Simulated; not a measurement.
# CH2 on Al(110), hollow start, 2x2 cell: photoemission fingerprints, part 4 of 5

Aim: how the adsorbate changes the work function, the valence spectrum and the core levels in CH2 on Al(110), hollow start, 2x2 cell.

DFT, PBE, plane-wave PAW, default files, scalar-relativistic.

So far, work function, upper face (eV): step 2 (the clean face) 3.95; step 3 (relaxing the atoms) 3.84.

## 4. Bands by layer (continued)

The DOS has structure finer than the step of the table below, so its rows give means over 0.5 eV, whole bins alone (the curve runs from -14.3 to 3.98 eV). Peaks (eV: height): total -6.03: 10.7, -0.93: 10.7, 1.57: 11.7, 2.38: 11.9; Al 3p -2.42: 7.54, 0.78: 8.13, 1.57: 7.77, 2.38: 7.90; Al 3s -4.83: 3.10, -3.33: 3.07, 0.17: 2.98, 0.97: 3.11; C 2p -6.03: 2.66, -3.33: 0.846; H 1s -12.32: 1.90, -6.03: 1.46.

DOS against E, zero at the Fermi level; means over each step; values in states/eV/cell:

| E (eV) | total | Al 3p | Al 3s | C 2p | H 1s | C 2s |
| --- | --- | --- | --- | --- | --- | --- |
| -13.5 | 0 | 0 | 0 | 0 | 0 | 0 |
| -13.0 | 0.00181 | 2.1e-4 | 1.4e-4 | 6.4e-6 | 4.9e-4 | 9.4e-4 |
| -12.5 | 3.15 | 0.379 | 0.229 | 0.0116 | 0.852 | 1.64 |
| -12.0 | 0.853 | 0.105 | 0.0602 | 0.00321 | 0.231 | 0.444 |
| -11.5 | 0 | 0 | 0 | 0 | 0 | 0 |
| -11.0 | 0.0157 | 0.00341 | 0.0121 | 5.4e-5 | 4.1e-5 | 1.0e-4 |
| -10.5 | 1.29 | 0.393 | 0.881 | 0.00422 | 0.00324 | 0.00693 |
| -10.0 | 2.01 | 0.914 | 1.07 | 0.00622 | 0.00443 | 0.00693 |
| -9.5 | 2.07 | 1.15 | 0.901 | 0.00693 | 0.00406 | 0.00446 |
| -9.0 | 2.39 | 1.41 | 0.955 | 0.0105 | 0.00478 | 0.00393 |
| -8.5 | 3.89 | 2.23 | 1.59 | 0.0328 | 0.0142 | 0.00995 |
| -8.0 | 4.20 | 2.53 | 1.59 | 0.0444 | 0.0160 | 0.00717 |
| -7.5 | 4.06 | 2.51 | 1.45 | 0.0607 | 0.0202 | 0.00494 |
| -7.0 | 4.24 | 2.66 | 1.44 | 0.0880 | 0.0274 | 0.00344 |
| -6.5 | 4.75 | 2.79 | 1.50 | 0.299 | 0.132 | 0.00173 |
| -6.0 | 8.97 | 3.81 | 2.19 | 1.87 | 1.01 | 0.00217 |
| -5.5 | 6.67 | 3.42 | 2.22 | 0.672 | 0.293 | 5.7e-4 |
| -5.0 | 7.22 | 3.76 | 2.71 | 0.530 | 0.149 | 0.00322 |
| -4.5 | 6.71 | 3.67 | 2.38 | 0.484 | 0.0934 | 0.00833 |
| -4.0 | 6.55 | 3.72 | 2.16 | 0.516 | 0.0715 | 0.0146 |
| -3.5 | 7.96 | 4.63 | 2.42 | 0.723 | 0.0627 | 0.0190 |
| -3.0 | 8.22 | 5.24 | 2.11 | 0.673 | 0.0454 | 0.0184 |
| -2.5 | 9.66 | 6.88 | 1.97 | 0.599 | 0.0391 | 0.0209 |
| -2.0 | 9.00 | 6.65 | 1.80 | 0.359 | 0.0266 | 0.0141 |
| -1.5 | 7.20 | 5.26 | 1.55 | 0.190 | 0.0194 | 0.0175 |
| -1.0 | 8.89 | 6.00 | 2.36 | 0.195 | 0.0242 | 0.0296 |
| -0.5 | 7.52 | 4.97 | 2.11 | 0.103 | 0.0130 | 0.0151 |
| 0.0 | 9.08 | 5.65 | 2.77 | 0.121 | 0.0190 | 0.0403 |
| 0.5 | 9.80 | 6.54 | 2.59 | 0.0906 | 0.0303 | 0.0461 |
| 1.0 | 11.1 | 7.39 | 2.87 | 0.0966 | 0.0284 | 0.0442 |
| 1.5 | 11.0 | 7.36 | 2.65 | 0.0824 | 0.0309 | 0.0515 |
| 2.0 | 9.85 | 6.73 | 2.05 | 0.0773 | 0.0367 | 0.0464 |
| 2.5 | 10.6 | 6.92 | 2.32 | 0.110 | 0.0296 | 0.0589 |
| 3.0 | 12.2 | 7.60 | 2.49 | 0.0775 | 0.0703 | 0.0802 |
| 3.5 | 13.3 | 7.71 | 2.52 | 0.0729 | 0.0989 | 0.0763 |

Sums over each group's atoms; a table of it gives point samples, which can step over narrow peaks. DOS of the group against E, zero at the Fermi level; 7 of 11 lines; values in states/eV:

| E (eV) | other layers: Al 3p | other layers: Al 3s | layer 2: Al 3p | layer 3: Al 3p | layer 1: Al 3p | layer 1: Al 3s | layer 2: Al 3s |
| --- | --- | --- | --- | --- | --- | --- | --- |
| -13.0 | 0 | 0 | 2.1e-6 | 0 | 1.2e-5 | 9.2e-6 | 0 |
| -12.5 | 0.00234 | 0.00124 | 0.0550 | 0.0129 | 0.340 | 0.234 | 0.0148 |
| -12.0 | 1.8e-4 | 8.9e-5 | 0.00483 | 0.00109 | 0.0331 | 0.0202 | 0.00115 |
| -11.5 | 0 | 0 | 0 | 0 | 0 | 0 | 0 |
| -11.0 | 3.5e-4 | 0.00108 | 1.6e-4 | 4.3e-5 | 2.8e-4 | 3.0e-4 | 7.5e-4 |
| -10.5 | 0.157 | 0.342 | 0.0832 | 0.0512 | 0.104 | 0.0958 | 0.243 |
| -10.0 | 0.337 | 0.345 | 0.214 | 0.213 | 0.158 | 0.101 | 0.260 |
| -9.5 | 0.438 | 0.306 | 0.305 | 0.334 | 0.178 | 0.0916 | 0.239 |
| -9.0 | 0.444 | 0.302 | 0.336 | 0.412 | 0.164 | 0.108 | 0.216 |
| -8.5 | 0.718 | 0.712 | 0.513 | 0.827 | 0.258 | 0.307 | 0.359 |
| -8.0 | 0.828 | 0.687 | 0.544 | 0.866 | 0.328 | 0.286 | 0.376 |
| -7.5 | 0.792 | 0.593 | 0.535 | 0.753 | 0.303 | 0.258 | 0.312 |
| -7.0 | 0.942 | 0.617 | 0.603 | 0.769 | 0.346 | 0.301 | 0.304 |
| -6.5 | 0.915 | 0.594 | 0.632 | 0.707 | 0.389 | 0.264 | 0.338 |
| -6.0 | 1.48 | 1.02 | 1.14 | 0.741 | 0.574 | 0.603 | 0.278 |
| -5.5 | 1.51 | 0.949 | 0.786 | 0.595 | 0.495 | 0.539 | 0.432 |
| -5.0 | 1.51 | 1.07 | 0.905 | 0.772 | 0.565 | 0.600 | 0.439 |
| -4.5 | 1.34 | 0.935 | 0.799 | 0.703 | 0.637 | 0.504 | 0.362 |
| -4.0 | 1.45 | 0.918 | 0.828 | 0.765 | 0.620 | 0.463 | 0.374 |
| -3.5 | 1.84 | 1.03 | 0.888 | 0.908 | 0.857 | 0.540 | 0.448 |
| -3.0 | 2.01 | 0.854 | 1.02 | 0.889 | 1.02 | 0.379 | 0.346 |
| -2.5 | 3.05 | 0.916 | 1.39 | 1.19 | 1.54 | 0.412 | 0.304 |
| -2.0 | 2.86 | 0.805 | 1.29 | 1.28 | 1.48 | 0.293 | 0.306 |
| -1.5 | 2.43 | 0.743 | 1.10 | 1.10 | 1.14 | 0.336 | 0.298 |
| -1.0 | 2.51 | 1.11 | 1.12 | 1.24 | 1.22 | 0.452 | 0.482 |
| -0.5 | 2.08 | 1.13 | 0.822 | 0.672 | 1.18 | 0.352 | 0.427 |
| 0.0 | 2.49 | 1.20 | 1.09 | 1.11 | 1.11 | 0.488 | 0.610 |
| 0.5 | 3.03 | 1.00 | 0.901 | 0.836 | 1.66 | 0.391 | 0.494 |
| 1.0 | 3.30 | 1.23 | 1.25 | 1.18 | 1.69 | 0.514 | 0.572 |
| 1.5 | 3.47 | 1.11 | 1.35 | 1.14 | 1.69 | 0.387 | 0.674 |
| 2.0 | 2.96 | 0.750 | 1.26 | 1.07 | 1.37 | 0.365 | 0.447 |
| 2.5 | 3.06 | 0.817 | 1.07 | 1.01 | 1.68 | 0.497 | 0.553 |
| 3.0 | 3.32 | 0.864 | 1.43 | 1.44 | 1.61 | 0.456 | 0.465 |
| 3.5 | 3.35 | 0.953 | 1.22 | 1.33 | 1.77 | 0.447 | 0.599 |

This run's widths, added to any smearing of the DOS itself: Gaussian 0.6 eV, Lorentzian 0.2 eV plus 0.03 an eV of depth. Intensity against binding energy, zero at the Fermi level; values in % of the maximum within 13 eV:

| binding energy (eV) | 21.2 eV | 100 eV | 400 eV | 1486.7 eV | 9251.7 eV |
| --- | --- | --- | --- | --- | --- |
| -1 | 1.02 | 3.27 | 3.76 | 3.68 | 3.50 |
| 0 | 9.05 | 42.5 | 52.4 | 52.3 | 50.2 |
| 1 | 19.9 | 81.8 | 95.9 | 91.9 | 86.4 |
| 2 | 30.3 | 89.3 | 93.4 | 82.4 | 74.3 |
| 3 | 47.5 | 96.8 | 97.7 | 93.2 | 88.1 |
| 4 | 42.9 | 81.3 | 87.2 | 90.9 | 89.4 |
| 5 | 49.9 | 83.7 | 91.7 | 99.1 | 99.1 |
| 6 | 98.8 | 98.7 | 82.0 | 83.0 | 81.5 |
| 7 | 20.1 | 49.0 | 58.3 | 61.2 | 60.2 |
| 8 | 10.2 | 42.0 | 55.7 | 60.5 | 60.3 |
| 9 | 5.78 | 28.9 | 39.6 | 44.0 | 44.2 |
| 10 | 4.03 | 21.7 | 31.1 | 36.6 | 37.5 |
| 11 | 1.39 | 11.8 | 12.7 | 13.0 | 12.2 |
| 12 | - | 61.4 | 43.2 | 28.5 | 16.4 |
| 13 | - | 30.4 | 21.5 | 14.2 | 8.23 |
| 14 | - | 4.71 | 3.60 | 2.66 | 1.84 |

Maxima picked by a test of local sharpness, so broad peaks and shoulders can be missing; peaks within 0.45 eV of a curve's cut are left out. Valence peaks, by row:

| photon energy (eV) | binding energy (eV) | height (% of the maximum within 13 eV) | main shell | its share (%) |
| --- | --- | --- | --- | --- |
| 21.2 | 5.95 | 100 | C 2p | 64.29 |
| 21.2 | 3.35 | 48.77 | C 2p | 77.36 |
| 100 | 12.35 | 86.3 | C 2s | 88.24 |
| 100 | 5.9 | 100 | C 2p | 38.49 |
| 100 | 2.55 | 99.34 | Al 3p | 52.36 |
| 100 | 1 | 81.87 | Al 3p | 56.48 |
| 400 | 12.35 | 60.17 | C 2s | 87.51 |
| 400 | 4.85 | 92.43 | Al 3s | 67.46 |
| 400 | 2.45 | 100 | Al 3s | 48.99 |
| 400 | 0.9 | 96.37 | Al 3s | 54.88 |
| 1487 | 12.35 | 38.99 | C 2s | 81.81 |
| 1487 | 4.85 | 100 | Al 3s | 89.56 |
| 1487 | 3.35 | 96.56 | Al 3s | 85.49 |
| 1487 | 0.9 | 92.73 | Al 3s | 82.78 |
| 9252 | 12.35 | 21.75 | C 2s | 69.52 |
| 9252 | 4.85 | 100 | Al 3s | 98.57 |
| 9252 | 3.4 | 93.21 | Al 3s | 97.86 |
| 9252 | 0.85 | 87.44 | Al 3s | 97.3 |

The planar mean, electrostatic potential oscillates, so the rows of the table below give means over windows of 1 Å about each position, cut where the curve ends. Its maxima inside the range that stand out by 2 % of the span (Å: eV): 8.9: -4.19, 10.4: -4.25, 11.8: -4.30. Its minima: 8.2: -5.15, 9.7: -5.22, 11.1: -5.31, 12.5: -5.66.

From the Fermi level. The planar mean, electrostatic potential by z; means over each step:

z (Å), planar mean, electrostatic potential (eV) and a bar from the least value:
```
        0       3.94 ##############################
        1       3.96 ##############################
        2       3.96 ##############################
        3       3.96 ##############################
        4       3.95 ##############################
        5       3.87 ##############################
        6       2.90 ##########################
        7      -1.94 ##########
        8      -4.64 #
        9      -4.49 #
       10      -4.70 #
       11      -4.92 
       12      -4.80 
       13      -4.34 ##
       14      -0.80 ##############
       15       2.08 ########################
       16       3.73 #############################
       17       3.89 ##############################
       18       3.90 ##############################
       19       3.90 ##############################
       20       3.90 ##############################
       21       3.90 ##############################
       22       3.91 ##############################
```

Shapes are the site's partial DOS without matrix elements, which overweights lines from ligand s bands. Intensity against emission energy less the core level's binding energy, zero at the Fermi level; read off at these points; 7 of 9 lines; values in % of the unpolarised maximum:

| emission energy less the core level's binding energy (eV) | C K | C K, E along x | C K, E along y | C K, E along z | Al K-beta | Al K-beta, E along x | Al K-beta, E along y |
| --- | --- | --- | --- | --- | --- | --- | --- |
| -14.00 | 0.125 | 0.150 | 0.0687 | 0.155 | 0.957 | 0.823 | 1.15 |
| -13.50 | 0.153 | 0.171 | 0.0764 | 0.212 | 1.26 | 0.995 | 1.60 |
| -13.00 | 0.229 | 0.197 | 0.0862 | 0.404 | 2.00 | 1.30 | 2.78 |
| -12.50 | 0.611 | 0.228 | 0.101 | 1.50 | 3.91 | 1.94 | 6.00 |
| -12.00 | 0.441 | 0.268 | 0.113 | 0.943 | 3.57 | 2.14 | 5.12 |
| -11.50 | 0.291 | 0.320 | 0.128 | 0.425 | 3.02 | 2.53 | 3.60 |
| -11.00 | 0.340 | 0.390 | 0.154 | 0.478 | 4.28 | 3.91 | 4.53 |
| -10.50 | 0.573 | 0.494 | 0.211 | 1.01 | 8.52 | 7.97 | 8.58 |
| -10.00 | 0.783 | 0.653 | 0.320 | 1.38 | 14.1 | 14.6 | 15.4 |
| -9.50 | 0.985 | 0.877 | 0.461 | 1.62 | 18.5 | 20.3 | 21.2 |
| -9.00 | 1.46 | 1.24 | 0.657 | 2.49 | 24.1 | 25.2 | 26.0 |
| -8.50 | 2.76 | 1.92 | 1.06 | 5.29 | 31.9 | 30.7 | 32.1 |
| -8.00 | 3.91 | 3.23 | 1.76 | 6.75 | 36.7 | 36.2 | 39.6 |
| -7.50 | 5.67 | 6.02 | 2.19 | 8.81 | 39.3 | 42.5 | 42.9 |
| -7.00 | 9.40 | 12.9 | 3.08 | 12.2 | 41.8 | 44.4 | 49.0 |
| -6.50 | 26.9 | 59.0 | 4.36 | 17.5 | 45.7 | 49.2 | 50.8 |
| -6.00 | 98.3 | 248 | 6.73 | 40.6 | 53.6 | 51.1 | 57.7 |
| -5.50 | 47.2 | 78.6 | 11.4 | 51.5 | 54.2 | 52.1 | 61.7 |
| -5.00 | 35.2 | 25.4 | 16.7 | 63.5 | 56.9 | 54.6 | 70.9 |
| -4.82 | 35.4 | 19.1 | 20.8 | 66.4 | 57.9 | 55.1 | 74.1 |
| -4.50 | 31.9 | 10.7 | 27.2 | 57.8 | 58.3 | 58.0 | 74.9 |
| -4.00 | 33.6 | 5.30 | 41.2 | 54.2 | 60.6 | 60.1 | 76.5 |
| -3.50 | 44.3 | 3.41 | 79.4 | 50.2 | 70.9 | 64.6 | 83.5 |
| -3.32 | 46.0 | 3.50 | 94.7 | 39.7 | 76.7 | 71.5 | 84.7 |
| -3.00 | 42.3 | 3.30 | 93.2 | 30.5 | 82.0 | 78.9 | 81.5 |
| -2.82 | 43.6 | 3.15 | 98.5 | 29.2 | 86.8 | 82.2 | 84.8 |
| -2.50 | 38.6 | 2.96 | 90.8 | 22.0 | 96.8 | 89.5 | 94.0 |
| -2.00 | 24.6 | 2.07 | 59.7 | 12.0 | 95.6 | 85.9 | 95.7 |
| -1.50 | 14.0 | 1.21 | 31.3 | 9.46 | 83.8 | 83.0 | 74.7 |
| -1.00 | 13.6 | 0.813 | 23.8 | 16.2 | 85.6 | 83.0 | 73.2 |
| -0.50 | 7.22 | 0.482 | 14.6 | 6.57 | 73.8 | 70.2 | 63.1 |
| 0.00 | 4.82 | 0.353 | 8.67 | 4.51 | 44.6 | 47.1 | 36.8 |
| 0.50 | 0.605 | 0.250 | 0.972 | 0.573 | 11.5 | 11.6 | 9.95 |
| 1.00 | 0.394 | 0.212 | 0.589 | 0.376 | 5.61 | 5.56 | 5.06 |

The broadened DOS, unweighted empty DOS by E, zero at the Fermi level; read off at these points:

| E (eV) | broadened DOS, unweighted empty DOS (states/eV/cell) |
| --- | --- |
| -0.93 | 0.00147 |
| -0.82 | 0.00613 |
| -0.72 | 0.0221 |
| -0.62 | 0.0694 |
| -0.42 | 0.453 |
| -0.33 | 0.949 |
| -0.23 | 1.75 |
| -0.12 | 2.88 |
| -0.03 | 4.23 |
| 0.07 | 5.65 |
| 0.28 | 8.04 |
| 0.38 | 8.89 |
| 0.47 | 9.56 |
| 0.57 | 10.1 |
| 0.68 | 10.5 |
| 0.78 | 10.8 |
| 0.97 | 11.0 |
| 1.07 | 11.0 |
| 1.18 | 10.9 |
| 1.27 | 10.9 |
| 1.38 | 10.9 |
| 1.48 | 10.8 |
| 1.68 | 10.5 |
| 1.77 | 10.3 |
| 1.88 | 10.2 |
| 1.98 | 10.2 |
| 2.08 | 10.3 |
| 2.17 | 10.4 |
| 2.38 | 10.6 |
| 2.48 | 10.7 |
| 2.58 | 10.7 |
| 2.67 | 10.9 |
| 2.77 | 11.2 |
| 2.88 | 11.5 |
| 3.08 | 12.3 |
| 3.17 | 12.6 |
| 3.27 | 12.8 |
| 3.38 | 13.0 |

The spectra weight each projected shell by its atomic cross section (Dirac–Hartree–Slater) and angular factor, for linear light with the analyser at 0° from the polarisation. Broadening, on top of any smearing of the DOS itself: a Gaussian of 0.6 eV and a Lorentzian of 0.2 eV plus 0.03 times the binding energy (full widths), Fermi edge at 77 K. Each atom is damped by exp[−depth/(λ cos θ)], θ = 0° from the normal, λ from the universal curve. Curves are cut 10 eV under the photon energy, above any shell that the free atom's threshold puts out of reach, or at the lower edge of the window: 11.2 eV at 21.2 eV, 14.3 eV at 100 eV, 14.3 eV at 400 eV, 14.3 eV at 1486.7 eV and 14.3 eV at 9251.7 eV. Dipole terms alone, which is rough above 3 keV; no background, satellites or final-state effects.

Share of each shell in the spectrum's area (%), by photon energy:

| shell | 21.2 eV | 100 eV | 400 eV | 1486.7 eV | 9251.7 eV |
| --- | --- | --- | --- | --- | --- |
| H 1s | 15.8 | 2.0 | 0.3 | 0.1 | 0.0 |
| C 2s | 0.5 | 13.5 | 8.9 | 5.5 | 2.7 |
| C 2p | 64.6 | 15.7 | 1.9 | 0.2 | 0.0 |
| Al 3s | 15.5 | 30.0 | 56.0 | 82.1 | 95.6 |
| Al 3p | 3.5 | 38.9 | 32.9 | 12.1 | 1.6 |

Regions along c: top from 12.5 to 19.1 Å, middle from 10.0 to 12.5 Å, bottom from 3.5 to 10.0 Å.

States with weight above 0.08 nearest the zero at X of the zone, within the window kept, -8.0 to 4.0 eV (levels that the program groups as degenerate share a row):

| E (eV) | weight, total | weight, top | weight, middle | weight, bottom |
| --- | --- | --- | --- | --- |
| -3.09 | 0.08 | 0.02 | 0.02 | 0.04 |
| -2.45 | 0.12 | 0.02 | 0.03 | 0.07 |
| -2.18 | 0.61 | 0.16 | 0.13 | 0.32 |
| -1.26 | 0.15 | 0.06 | 0.03 | 0.06 |
| 0.11 | 0.89 | 0.23 | 0.20 | 0.46 |
| 0.33 | 0.30 | 0.05 | 0.09 | 0.16 |
| 0.81 | 0.28 | 0.07 | 0.07 | 0.13 |
| 0.98 | 0.36 | 0.12 | 0.08 | 0.16 |
| 3.11 | 0.10 | 0.03 | 0.02 | 0.06 |
| 3.16 | 0.87 | 0.25 | 0.16 | 0.46 |

States with weight above 0.08 nearest the zero at Γ of the zone, within the window kept, -8.0 to 4.0 eV (levels that the program groups as degenerate share a row):

| E (eV) | weight, total | weight, top | weight, middle | weight, bottom |
| --- | --- | --- | --- | --- |
| -1.26 | 0.28 | 0.07 | 0.09 | 0.12 |
| -1.01 | 0.84 | 0.06 | 0.46 | 0.33 |
| -0.78 | 0.96 | 0.19 | 0.27 | 0.50 |
| -0.70 | 0.77 | 0.18 | 0.20 | 0.38 |
| 0.33 | 0.29 | 0.12 | 0.04 | 0.13 |
| 0.81 | 0.71 | 0.15 | 0.20 | 0.35 |
| 0.98 | 0.10 | 0.02 | 0.03 | 0.05 |
| 1.64 | 0.47 | 0.13 | 0.13 | 0.20 |
| 1.90 | 0.49 | 0.13 | 0.14 | 0.22 |
| 2.06 | 0.12 | 0.02 | 0.03 | 0.07 |

States with weight above 0.08 nearest the zero at Y of the zone, within the window kept, -8.0 to 4.0 eV (levels that the program groups as degenerate share a row):

| E (eV) | weight, total | weight, top | weight, middle | weight, bottom |
| --- | --- | --- | --- | --- |
| -1.26 | 0.12 | 0.03 | 0.04 | 0.05 |
| -1.10 | 0.77 | 0.12 | 0.19 | 0.46 |
| 0.33 | 0.20 | 0.06 | 0.06 | 0.08 |
| 0.45 | 0.42 | 0.16 | 0.06 | 0.21 |
| 0.98 | 0.48 | 0.15 | 0.12 | 0.22 |
| 1.21 | 0.36 | 0.11 | 0.07 | 0.18 |
| 1.64 | 0.52 | 0.05 | 0.30 | 0.17 |
| 1.66 | 1.00 | 0.10 | 0.54 | 0.36 |
| 1.90 | 0.48 | 0.02 | 0.25 | 0.21 |
| 2.06 | 0.32 | 0.07 | 0.07 | 0.18 |

States with weight above 0.08 nearest the zero at S of the zone, within the window kept, -8.0 to 4.0 eV (levels that the program groups as degenerate share a row):

| E (eV) | weight, total | weight, top | weight, middle | weight, bottom |
| --- | --- | --- | --- | --- |
| -1.26 | 0.46 | 0.10 | 0.13 | 0.23 |
| -1.10 | 0.20 | 0.11 | 0.05 | 0.04 |
| -1.01 | 0.15 | 0.03 | 0.04 | 0.07 |
| -0.70 | 0.21 | 0.08 | 0.05 | 0.08 |
| 0.11 | 0.09 | 0.03 | 0.02 | 0.04 |
| 0.33 | 0.21 | 0.05 | 0.07 | 0.09 |
| 0.45 | 0.58 | 0.17 | 0.11 | 0.29 |
| 0.77 | 0.90 | 0.25 | 0.25 | 0.40 |
| 0.86 | 1.00 | 0.28 | 0.29 | 0.42 |
| 1.21 | 0.61 | 0.08 | 0.08 | 0.45 |

The largest force component on a free atom is 0.055 eV/Å, a little over the usual target of 0.03 eV/Å. The work function differs by 0.06 eV from that of the relaxation's coarser mesh, a measure of the mesh error. At the Fermi level the DOS is 9.47 states/eV a cell, and on the broadened curves Al 3p holds 61 % of the total there.

Cost of the run (SCF, states at listed k-points, fields at the nuclei and DOS, PBE, Al20H2C, 23 atoms, k-mesh 6×8×1, cutoff 420 eV): 51 s of wall time on 4 threads of AMD EPYC 9R14 (Zen 4), shared host.

(Part 4 of 5 ends here.)

[Logs are printed without paths, hosts, clocks, repeated set-up lines and the standing remarks that a program may print on its own settings, such as how far it seeks lower states.]

[Hosts, paths, dates, database ids (printed as entryN), source tags and the programs' standing remarks are cut or masked in the printed files.]

[Maps of the electrostatic potential energy from the program leave out the sawtooth potential of an applied field or a dipole correction, so their vacuum need not be flat; work functions include it.]
